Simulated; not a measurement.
**HgSe (model cell, started as NiAs type): phonon inputs changed**

Aim: a phonon run on HgSe (model cell, started as NiAs type) at the usual settings, then tests of other inputs against it.

Main program and level: unnamed code; DFT PBEsol, scalar-relativistic, plane waves, PAW; PAW set soft_1.

The structure was built from a prototype and need not be the compound's stable phase.

## Step 1: Starting point

Symmetry: P6_3/mmc, No. 194, hexagonal system. Conventional cell: a = 3.964 Å, b = 3.964 Å, c = 6.842 Å, α = 90.00°, β = 90.00°, γ = 120.00°. Nearest to Hg lie 6 Se at 2.86 Å. Se has 6 Hg at 2.86 Å nearest. Farther neighbours and most contacts between anions are not listed.

## Step 2: Zone-centre response

The cell comes from relaxations at this level that are not shown. The zone centre comes first: it holds the modes that light can see, as far as symmetry allows. No field response is asked, since the mesh shows no gap.

The input, input.yaml:

```yaml
crystal:
  lattice:
    - [3.9637166723, 0.0, 0.0]
    - [-1.9818583362, 3.4326793316, 0.0]
    - [0.0, 0.0, 6.8417524942]
  atoms:
    - { symbol: Hg, position: [0.0, 0.0, 0.0] }
    - { symbol: Hg, position: [0.0, 0.0, 0.5] }
    - { symbol: Se, position: [0.3333333333, 0.6666666667, 0.25] }
    - { symbol: Se, position: [0.6666666667, 0.3333333333, 0.75] }
kpoints:
  mp_grid: { grid: [12, 12, 6] }
hamiltonian:
  xc: pbesol
  pseudopotentials: { kind: paw, paw: { folder: soft_1 }, xc_functional: pbe }
scf:
  occupations: { method: methfessel_paxton, width: 0.2 }
output:
  eigenvalues: true
phonons:
  method: dfpt
```

The run is started by

```
$ dft run input.yaml --threads 4 --pin off --max-ram 10240MiB --backend cpu --events-out ev --progress --plain --runs-dir out
```

Numbers of over 12 decimals in the logs are rounded to 6 here.

The log of the run:

```text
Engine: dft, aarch64-unknown-linux-gnu
Pseudopotentials: kind: paw
Pseudopotential: Hg, paw, valence charge 20, recommended cutoff 420 eV (normal), soft_1/Hg.paw
Pseudopotential: Se, paw, valence charge 16, recommended cutoff 420 eV (normal), soft_1/Se.paw
Functional definition: PBEsol
  exchange = pbesol_x
  correlation = pbesol_c
Crystal: 4 atoms, lattice volume = 93.090 Å³
Basis set: ecut = 420 eV, 1823 PW (Γ), exchange–correlation on 54×54×96 points (8 copies of the dense FFT grid, shifted against one another)
Bands: 44, of which v1, the nominal top of the filled ones, is band 36 counted from 1 (35 counted from 0)
Symmetry: 24 space group operations
k-points: 242 of 864 (irreducible under 2 space group operations, time reversal used)
Non-local potential: Hg, projectors of the file, l = 0: 3, l = 1: 2, l = 2: 2, l = 3: 1
Non-local potential: Se, projectors of the file, l = 0: 2, l = 1: 2, l = 2: 3, l = 3: 1
PAW form: soft (Blöchl's): semilocal exchange-correlation on the pseudo side does not see the compensation charge
PAW frozen core: Hg, regenerated for the run's functional, and the local potential with it (the file was generated under x = pbe(κ = 0.804, μ = 0.219515), c = pbe(β = 0.066725))
PAW frozen core: Se, regenerated for the run's functional, and the local potential with it (the file was generated under x = pbe(κ = 0.804, μ = 0.219515), c = pbe(β = 0.066725))
PAW one-centre angular grid: Hg, 590 points (default); XC on 64 Gauss nodes
PAW one-centre angular grid: Se, 590 points (default); XC on 64 Gauss nodes
Initial density: superposition of atomic densities (chi_scale 0.1, normalization cell, long waves kept (reshape's long-wave potential 0.00 eV rms))
Initial wavefunctions: pseudopotential atomic-orbital guess
Functional: x = pbesol(κ = 0.804, μ = 0.123457), c = pbesol(β = 0.046)
SCF iter   1: F=—  HF=-38188.868901 eV  |F-HF|=—  |Δ(HF+E_count)|=         —  Δρ=3.25e-2  dr2=9.32e-1  ethr=3.10e-3  ⟨swp⟩=6.9  Hψ=38132  notcnv=0  defer=1
preconditioner: auto → LDOS  [metal: Δε(μ)=0.028 eV  Ē_g=11.435 eV  σ=0.200 eV  W_gap=0.12  n_scr=34 (ndim 8)  ℏωp=23.1 eV  f_vac=0.039  D(μ)=1.13/eV (n_scr^D=2)  β→1.0]
SCF iter   2: F=—  HF=-38188.651835 eV  |F-HF|=—  |Δ(HF+E_count)|=   2.17e-1  S|Δr|=    0.00e0  Δρ=1.73e-2  dr2=3.53e-1  ethr=1.29e-3  ⟨swp⟩=3.0  Hψ=21688  notcnv=0  defer=507
SCF iter   3: F=—  HF=-38188.519935 eV  |F-HF|=—  |Δ(HF+E_count)|=   1.32e-1  S|Δr|=    0.00e0  Δρ=2.21e-3  dr2=2.81e-3  ethr=4.90e-4  ⟨swp⟩=2.0  Hψ=20783  notcnv=0  defer=513
SCF iter   4: F=—  HF=-38188.517980 eV  |F-HF|=—  |Δ(HF+E_count)|=   1.96e-3  S|Δr|=    0.00e0  Δρ=4.44e-4  dr2=1.62e-4  ethr=3.90e-6  ⟨swp⟩=2.0  Hψ=18855  notcnv=0  defer=513
SCF iter   5: F=—  HF=-38188.517934 eV  |F-HF|=—  |Δ(HF+E_count)|=   4.61e-5  S|Δr|=    0.00e0  Δρ=7.21e-5  dr2=4.54e-6  ethr=2.24e-7  ⟨swp⟩=2.0  Hψ=16913  notcnv=0  defer=513
SCF iter   6: F=—  HF=-38188.517937 eV  |F-HF|=—  |Δ(HF+E_count)|=   3.83e-6  S|Δr|=    0.00e0  Δρ=1.47e-5  dr2=1.43e-7  ethr=6.30e-9  ⟨swp⟩=2.1  Hψ=16171  notcnv=0  defer=513
SCF iter   7: F=—  HF=-38188.517937 eV  |F-HF|=—  |Δ(HF+E_count)|=   3.86e-8  S|Δr|=    0.00e0  Δρ=2.96e-6  dr2=7.16e-9  ethr=1.98e-10  ⟨swp⟩=2.0  Hψ=18726  notcnv=0  defer=513
SCF iter   8: F=—  HF=-38188.517937 eV  |F-HF|=—  |Δ(HF+E_count)|=   2.23e-9  S|Δr|=    0.00e0  Δρ=5.64e-7  dr2=2.09e-10  ethr=9.94e-12  ⟨swp⟩=2.0  Hψ=16946  notcnv=0  defer=513
SCF iter   9: F=-38188.517937 eV  HF=-38188.517937 eV  |F-HF|=7.28e-12  |Δ(HF+E_count)|=  1.75e-10  S|Δr|=    0.00e0  Δρ=7.35e-8  dr2=2.84e-12  ethr=1.00e-12  ⟨swp⟩=11.3  Hψ=59836  notcnv=0
SCF 1 converged in 9 iterations: F = -38188.517937 eV  dr2 = 2.84e-12
  greatest PAW one-centre occupation: 1.000 electrons in one spin orbital (limit 2), on the Hg atom at site 1 (counted from 0), in its partial waves of l = 0
DFPT response loops at Γ: preconditioner auto → Kerker (q_TF=auto, 2.614 Å⁻¹) (partly filled bands, converged f_vac=0.041); β = 1.00, the filter's whole step (`scf.mixing.beta` (0.50) is not read by the response loops under this deck's `scf.mixing.preconditioner`; to damp them name `kerker` or `kerker_dos`, under which they read `scf.mixing.beta`, and type it under 1.00, their step now; both keys bind the ground state too); Broyden in place of MSR1
SCF converged after 9 iterations
Stability not checked: this state was not tested for a lower state beside it, because cold or Methfessel-Paxton smearing, or corrected tetrahedra, fill the levels in a way that the test cannot read (fill_not_monotonic; see scf.lower_state_search)
Free energy (F): -38188.517937 eV
Harris-Foulkes:  -38188.517937 eV  (|F-HF|=7.28e-12)
Internal energy: -38188.518735 eV  (E = F + TS)
E sigma→0 (E₀):  -38188.518137 eV
Entropy (-TS):   0.000798 eV (0.199 meV/atom)
Fermi energy:    11.343055 eV
Step filling:    the computed levels leave a gap of 0.0023 eV = 0.0 smearing widths at the electron count; against every level under it full and every level over it empty, smearing changes F+E_penalty+E_count by -0.318 meV and its σ→0 estimate by -0.518 meV
--- Per-component energies (eV) ---
  E_band       = -1560.869618
  E_kinetic    = 1370.397060
  E_local      = -10265.003137  (includes V_loc(G=0)·N_el)
  E_nonlocal   = -530.349089
  E_hartree    = 4917.601883
  E_xc         = -585.555614
  E_vxc        = -676.846285  (∫ρ·V_xc dr)
  E_paw        = -23799.377303  (= ΣΔE_a)
  E_vpaw       = -1294.272067  (= ΣTr[D̂ρ^β])
  E_aug_tail   = 0.000141  (compensation charges beyond the density's cutoff)
  E_ewald      = -9298.907000
  E_core_change = 2.674323  (= ΣΔE_core)
  E_smearing   = 0.000798  (= −TS)
  E_closure    = -0.000000  (closes the sum)
  Σ components = -38188.517937   (vs F -38188.517937, Δ=0.00e0)
--- Band table (eV; the first three rows and the last of 242) ---
  k-point 0: bands = [... 32 lower, 9.9231, 10.3229, 10.3229, 11.5991, 11.5991, 14.0734, 16.5661, 17.3928, ... 4 higher]
  k-point 1: bands = [... 32 lower, 10.4163, 10.4163, 11.0239, 11.5204, 11.5204, 14.0489, 16.5028, 17.4520, ... 4 higher]
  k-point 2: bands = [... 32 lower, 10.6646, 10.6646, 11.3007, 11.3007, 12.1660, 13.8065, 16.5618, 17.6358, ... 4 higher]
  k-point 241: bands = [... 32 lower, 8.3720, 8.3720, 10.5650, 10.5650, 13.1249, 13.1249, 15.5620, 15.5620, ... 4 higher]
--- Phonons (Γ-DFPT): 4 representative perturbations + reference, on 242 of 864 k-points (Σ response iterations 14) ---
  k mesh reduced under 2 symmetry operations, with k and −k counted as one. Each operation leaves every solved perturbation unchanged. A smaller set is not used because it would not reduce the number of displacements times k-points to solve
  ASR residual: 7.245e-5 → 0.000e0 eV/Å²; symmetrization residual: 8.616e-6 eV/Å²
  ASR residual per site (eV/Å²): 2.89e-6 2.89e-6 7.24e-5 7.24e-5
  Γ frequencies (cm⁻¹): 0.00 0.00 0.00 45.72 45.72 50.06 50.06 85.02 97.71 97.71 105.00 128.91
  non-analytic LO–TO correction: not included (Born effective charges unavailable; polar crystals: no LO–TO splitting at Γ)
```

Wall time 2.1 min (4 threads of Arm Neoverse V2, shared host); peak memory 2.6 GiB; 7.8 min of CPU time.

Numbers from this step:

```
volume per atom                                         : 23.27 Å³
gap on the k-mesh                                       : 0 eV
sum-rule residual before enforcement                    : 7.24e-5 eV/Å²
point group                                             : 6/mmm
highest optical mode at the zone centre (no LO-TO term) : 128.9 cm⁻¹
lowest optical zone-centre mode                         : 45.72 cm⁻¹
```

Patterns of degenerate modes are one choice out of their space. Modes at Γ, with each element's share of the kinetic energy:

| mode | frequency (cm⁻¹) | symmetry | Hg % | Se % |
| --- | --- | --- | --- | --- |
| 1 | 0.0 | acoustic | 72 | 28 |
| 2 | 0.0 | acoustic | 72 | 28 |
| 3 | 0.0 | acoustic | 72 | 28 |
| 4 | 45.7 | E2g | 0 | 100 |
| 5 | 45.7 | E2g | 0 | 100 |
| 6 | 50.1 | E2u | 100 | 0 |
| 7 | 50.1 | E2u | 100 | 0 |
| 8 | 85.0 | A2u | 28 | 72 |
| 9 | 97.7 | E1u | 28 | 72 |
| 10 | 97.7 | E1u | 28 | 72 |
| 11 | 105.0 | B2u | 100 | 0 |
| 12 | 128.9 | B1g | 0 | 100 |

Displacements in mode 4 (45.7 cm⁻¹), the largest set to 1:
```
Hg1  0.00  0.00  0.00
Hg2  0.00  0.00  0.00
Se3 -0.01  1.00  0.00
Se4  0.01 -1.00  0.00
```

Displacements in mode 12 (128.9 cm⁻¹), the largest set to 1:
```
Hg1  0.00  0.00  0.00
Hg2  0.00  0.00  0.00
Se3  0.00  0.00  1.00
Se4  0.00  0.00 -1.00
```

Before it was imposed, the acoustic sum rule was missed by 7.2e-5 eV/Å². Small misses are needed for a sound result but don't prove that mesh and cutoff are converged. The lowest optical mode is real, 45.7 cm⁻¹.

## Step 3: The dispersion

Stability and thermal properties need the whole zone. Linear response on a 3×3×2 q mesh gives force constants as far as a supercell of that size would.

Changes to input.yaml since step 2:

```diff
@@ -21 +21,9 @@
   method: dfpt
+  qmesh: [3, 3, 2]
+  temperatures: { t_max: 1000, t_step: 50 }
+  qpath:
+    path:
+      - [[0.0, 0.0, 0.0], [0.5, 0.0, 0.0], [0.33333333, 0.33333333, 0.0], [0.0, 0.0, 0.0], [0.0, 0.0, 0.5], [0.5, 0.0, 0.5], [0.33333333, 0.33333333, 0.5], [0.0, 0.0, 0.5]]
+      - [[0.5, 0.0, 0.5], [0.5, 0.0, 0.0]]
+      - [[0.33333333, 0.33333333, 0.5], [0.33333333, 0.33333333, 0.0]]
+    npoints: 10
```

The log of the run:

```text
Warning: phonons: the dynamical matrix that this run interpolates holds no multipole term above the dipole-dipole one, and a site of this crystal is no centre of inversion, so its interpolated transverse optical and acoustic branches and sound speeds can stay off near Gamma, and the density of states and the thermodynamics with them. What a run solves at a wave vector of phonons.qpoints, Gamma apart, where the deck admits one, is free of this, and under fd what a larger phonons.supercell samples
[...]
Crystal: 4 atoms, lattice volume = 93.090 Å³
Basis set: ecut = 420 eV, 1823 PW (Γ), exchange–correlation on 54×54×96 points (8 copies of the dense FFT grid, shifted against one another)
Bands: 44, of which v1, the nominal top of the filled ones, is band 36 counted from 1 (35 counted from 0)
Symmetry: 24 space group operations
k-points: 76 of 864
[...]
SCF iter   1: F=—  HF=-38188.868853 eV  |F-HF|=—  |Δ(HF+E_count)|=         —  Δρ=3.25e-2  dr2=9.32e-1  ethr=3.10e-3  ⟨swp⟩=6.8  Hψ=11943  notcnv=0  defer=2
[...]
SCF iter   9: F=-38188.517937 eV  HF=-38188.517937 eV  |F-HF|=1.46e-11  |Δ(HF+E_count)|=  1.60e-10  S|Δr|=    0.00e0  Δρ=7.37e-8  dr2=2.87e-12  ethr=1.00e-12  ⟨swp⟩=11.3  Hψ=18694  notcnv=0
SCF 1 converged in 9 iterations: F = -38188.517937 eV  dr2 = 2.87e-12
[...]
iter 1 solved again at ethr=3.33e-8 eV; its pass at ethr=3.10e-3 eV (dr2=2.40e-5 eV) is discarded
SCF iter   1: F=—  HF=-38188.517938 eV  |F-HF|=—  |Δ(HF+E_count)|=         —  Δρ=1.21e-7  dr2=1.10e-11  ethr=3.33e-8  ⟨swp⟩=3.1  Hψ=21496  notcnv=0
eigensolver tolerance schedule: the retry pair's looser diagonalisation over-reported the residual by 2175906.59 of it (diagonalisation noise at an unbounded share of the residual, at the tolerance the schedule requests for it); recorded, not acted on — ethr = c·dr2/N_el stays at c = 1.0e-1
[...]
SCF iter   2: F=—  HF=-38188.517937 eV  |F-HF|=—  |Δ(HF+E_count)|=   5.59e-7  S|Δr|=    0.00e0  Δρ=1.40e-7  dr2=2.11e-11  ethr=1.00e-12  ⟨swp⟩=3.0  Hψ=8689  notcnv=0
SCF iter   3: F=-38188.517937 eV  HF=-38188.517937 eV  |F-HF|=7.28e-12  |Δ(HF+E_count)|=  2.18e-11  S|Δr|=    0.00e0  Δρ=5.74e-8  dr2=2.30e-12  ethr=1.00e-12  ⟨swp⟩=3.8  Hψ=11023  notcnv=0
SCF 2 converged in 3 iterations: F = -38188.517937 eV  dr2 = 2.30e-12
[...]
phonons: the bands overlap, so this run is a metal and interpolates without the dipole-dipole term. If the crystal is really an insulator or semiconductor, its LO-TO splitting is missing
NSCF: frozen V_eff on 76 k-points
[...]
DFPT response loops at q = (0, 0, 0) (fractional): preconditioner auto → Kerker (q_TF=auto, 2.614 Å⁻¹) (partly filled bands, converged f_vac=0.041); β = 1.00, the filter's whole step (`scf.mixing.beta` (0.50) is not read by the response loops under this deck's `scf.mixing.preconditioner`; to damp them name `kerker` or `kerker_dos`, under which they read `scf.mixing.beta`, and type it under 1.00, their step now; both keys bind the ground state too); Broyden in place of MSR1
[...]
SCF converged after 9 iterations
[...]
Free energy (F): -38188.517937 eV
[...]
Internal energy: -38188.518735 eV  (E = F + TS)
E sigma→0 (E₀):  -38188.518137 eV
Entropy (-TS):   0.000798 eV (0.199 meV/atom)
Fermi energy:    11.343055 eV
[...]
--- Band table (eV; the first three rows and the last of 76) ---
  k-point 0: bands = [... 32 lower, 9.9231, 10.3229, 10.3229, 11.5991, 11.5991, 14.0734, 16.5661, 17.3928, ... 4 higher]
  k-point 1: bands = [... 32 lower, 10.4163, 10.4163, 11.0239, 11.5204, 11.5204, 14.0489, 16.5028, 17.4520, ... 4 higher]
  k-point 2: bands = [... 32 lower, 10.6646, 10.6646, 11.3007, 11.3007, 12.1660, 13.8065, 16.5618, 17.6358, ... 4 higher]
  k-point 75: bands = [... 32 lower, 7.8848, 7.8848, 11.1144, 11.1144, 12.9412, 12.9412, 14.8296, 14.8296, ... 4 higher]
--- Phonons (Γ-DFPT): 4 representative perturbations + reference (Σ response iterations 14) ---
  ASR residual: 7.304e-5 → 0.000e0 eV/Å²; symmetrization residual: 7.506e-6 eV/Å²
  ASR residual per site (eV/Å²): 3.22e-5 3.22e-5 7.30e-5 7.30e-5
[...]
--- Phonons (arbitrary-q DFPT): 6 irreducible q on the 3×3×2 mesh ---
  q = [0.0000, 0.0000, 0.0000] (star 1, of the zone-centre solve; hermiticity 3.11e-6, symmetrization 3.05e-10): -0.00 -0.00 0.00 45.72 45.72 50.06 50.06 85.02 97.71 97.71 105.00 128.91
  q = [0.0000, 0.0000, -0.5000] (star 1, 4 solved perturbations in 590 linear systems a pass and spin channel, the states on 242 of 864 k-point pairs; hermiticity 1.29e-6, symmetrization 3.98e-9): -8.79 -8.79 -8.79 -8.79 73.61 73.61 81.15 81.15 81.15 81.15 116.05 116.05
[...]
sum rule: each row above includes the acoustic sum rule's correction from the zone centre's row sums; it moved no ω² by more than (0.50 cm⁻¹)²
  mesh force constants: q→R imaginary residual 0.00e0; ASR residual 7.304e-5 → 0.000e0 eV/Å²; symmetrization residual 3.553e-15 eV/Å²
  interpolated dispersion: 93 rows × 12 modes
  density of states and harmonic sums: on the 18×18×10 q-mesh, interpolated from the force constants of a 3×3×2 supercell (no non-analytic term)
  largest difference from the sums on the solved wave vectors: F 1.29e-1 eV, S 1.59e-4 and C_V 3.36e-5 eV/K
  zero-point energy: 0.056209 eV/cell   skipped modes (ω ≤ 0): 138, of them read as no rigid motion or as one in doubt: 135 (5.867e-1 modes/cell left out, lowest -52.23 cm⁻¹)   left out of the sums: 4.90e-2 of the cell's modes: C_V's classical limit lies that fraction below 3 k_B per atom; for a crystal, a wire or a layer, F and S can be off by more, and a phonons.interpolated_qmesh denser along its periods is the remedy for the sampling
```

The job ended after 14 min (4 threads; peak memory 3.9 GiB).

Numbers from this step:

| Property | Result |
| --- | --- |
| sum-rule residual before enforcement | 7.30e-5 eV/Å² |
| lowest frequency on the path | -52.34 cm⁻¹ |
| highest frequency on the path or at a solved wavevector | 156.3 cm⁻¹ |
| lowest mode on the q mesh (acoustic modes at Γ apart) | -49.67 cm⁻¹ |

Frequencies (cm⁻¹) solved at each irreducible wavevector; negative means imaginary. Frequencies by wavevector, by row:

| q in reciprocal lattice units | star | mode 1 | mode 2 | mode 3 | mode 4 | mode 10 | mode 11 | mode 12 |
| --- | --- | --- | --- | --- | --- | --- | --- | --- |
| 0 0 0 | 1 | 0 | 0 | 0 | 45.7 | 97.7 | 105 | 128.9 |
| 0 0 -0.5 | 1 | -8.8 | -8.8 | -8.8 | -8.8 | 81.2 | 116 | 116 |
| 0 0.3333 0 | 6 | -49.7 | 24.7 | 37.1 | 45.9 | 125.1 | 132.9 | 143.2 |
| 0 0.3333 -0.5 | 6 | 35.3 | 35.3 | 43.7 | 43.7 | 94.4 | 138.8 | 138.8 |
| 0.3333 0.3333 0 | 2 | 49.8 | 50.9 | 50.9 | 54.6 | 128.2 | 128.2 | 139 |
| 0.3333 0.3333 -0.5 | 2 | -44.6 | -44.6 | 43.2 | 43.2 | 135.1 | 149.4 | 149.4 |

Symmetry leaves 6 wavevectors to solve. The lowest mode among them, the acoustic zeros apart, lies at q = (0, 0.333, 0) and is imaginary, 49.7i cm⁻¹, so the energy falls along it.

## Step 4: Test: Raman by displacements

The change under test: Raman by displacements. Against the base run the input also has a cap on SCF iterations.

This step: DFT PBEsol, scalar-relativistic, plane waves, PAW.

input.yaml, the sections that differ from step 3:

```yaml
scf:
  occupations: { method: methfessel_paxton, width: 0.2 }
  max_iter: 90
phonons:
  method: fd
  supercell: [1, 1, 1]
  raman: true
# crystal, kpoints, hamiltonian, output: as in step 3
```

The log of the run:

```text
Error: invalid value for `phonons.raman`: set with method: fd — Raman tensors are formed of the response to a field inside a basis, which finite displacements do not solve; remove raman or use method: dfpt
```

Run time: 0.03 s. Hardware: 4 threads; peak memory 0.032 GiB.

The program refused the input before any cycle.

The program's message: “Error: invalid value for `phonons.raman`: set with method: fd — Raman tensors are formed of the response to a field inside a basis, which finite displacements do not solve; remove raman or use method: …”

The fault put into the input: Raman tensors asked of finite displacements.

(Part 1 of 2 ends here.)

[Logs are printed without paths, hosts, clocks, repeated set-up lines and the standing remarks that a program may print on its own settings, such as how far it seeks lower states.]

[Hosts, paths, dates, database ids (printed as entryN), source tags and the programs' standing remarks are cut or masked in the printed files.]
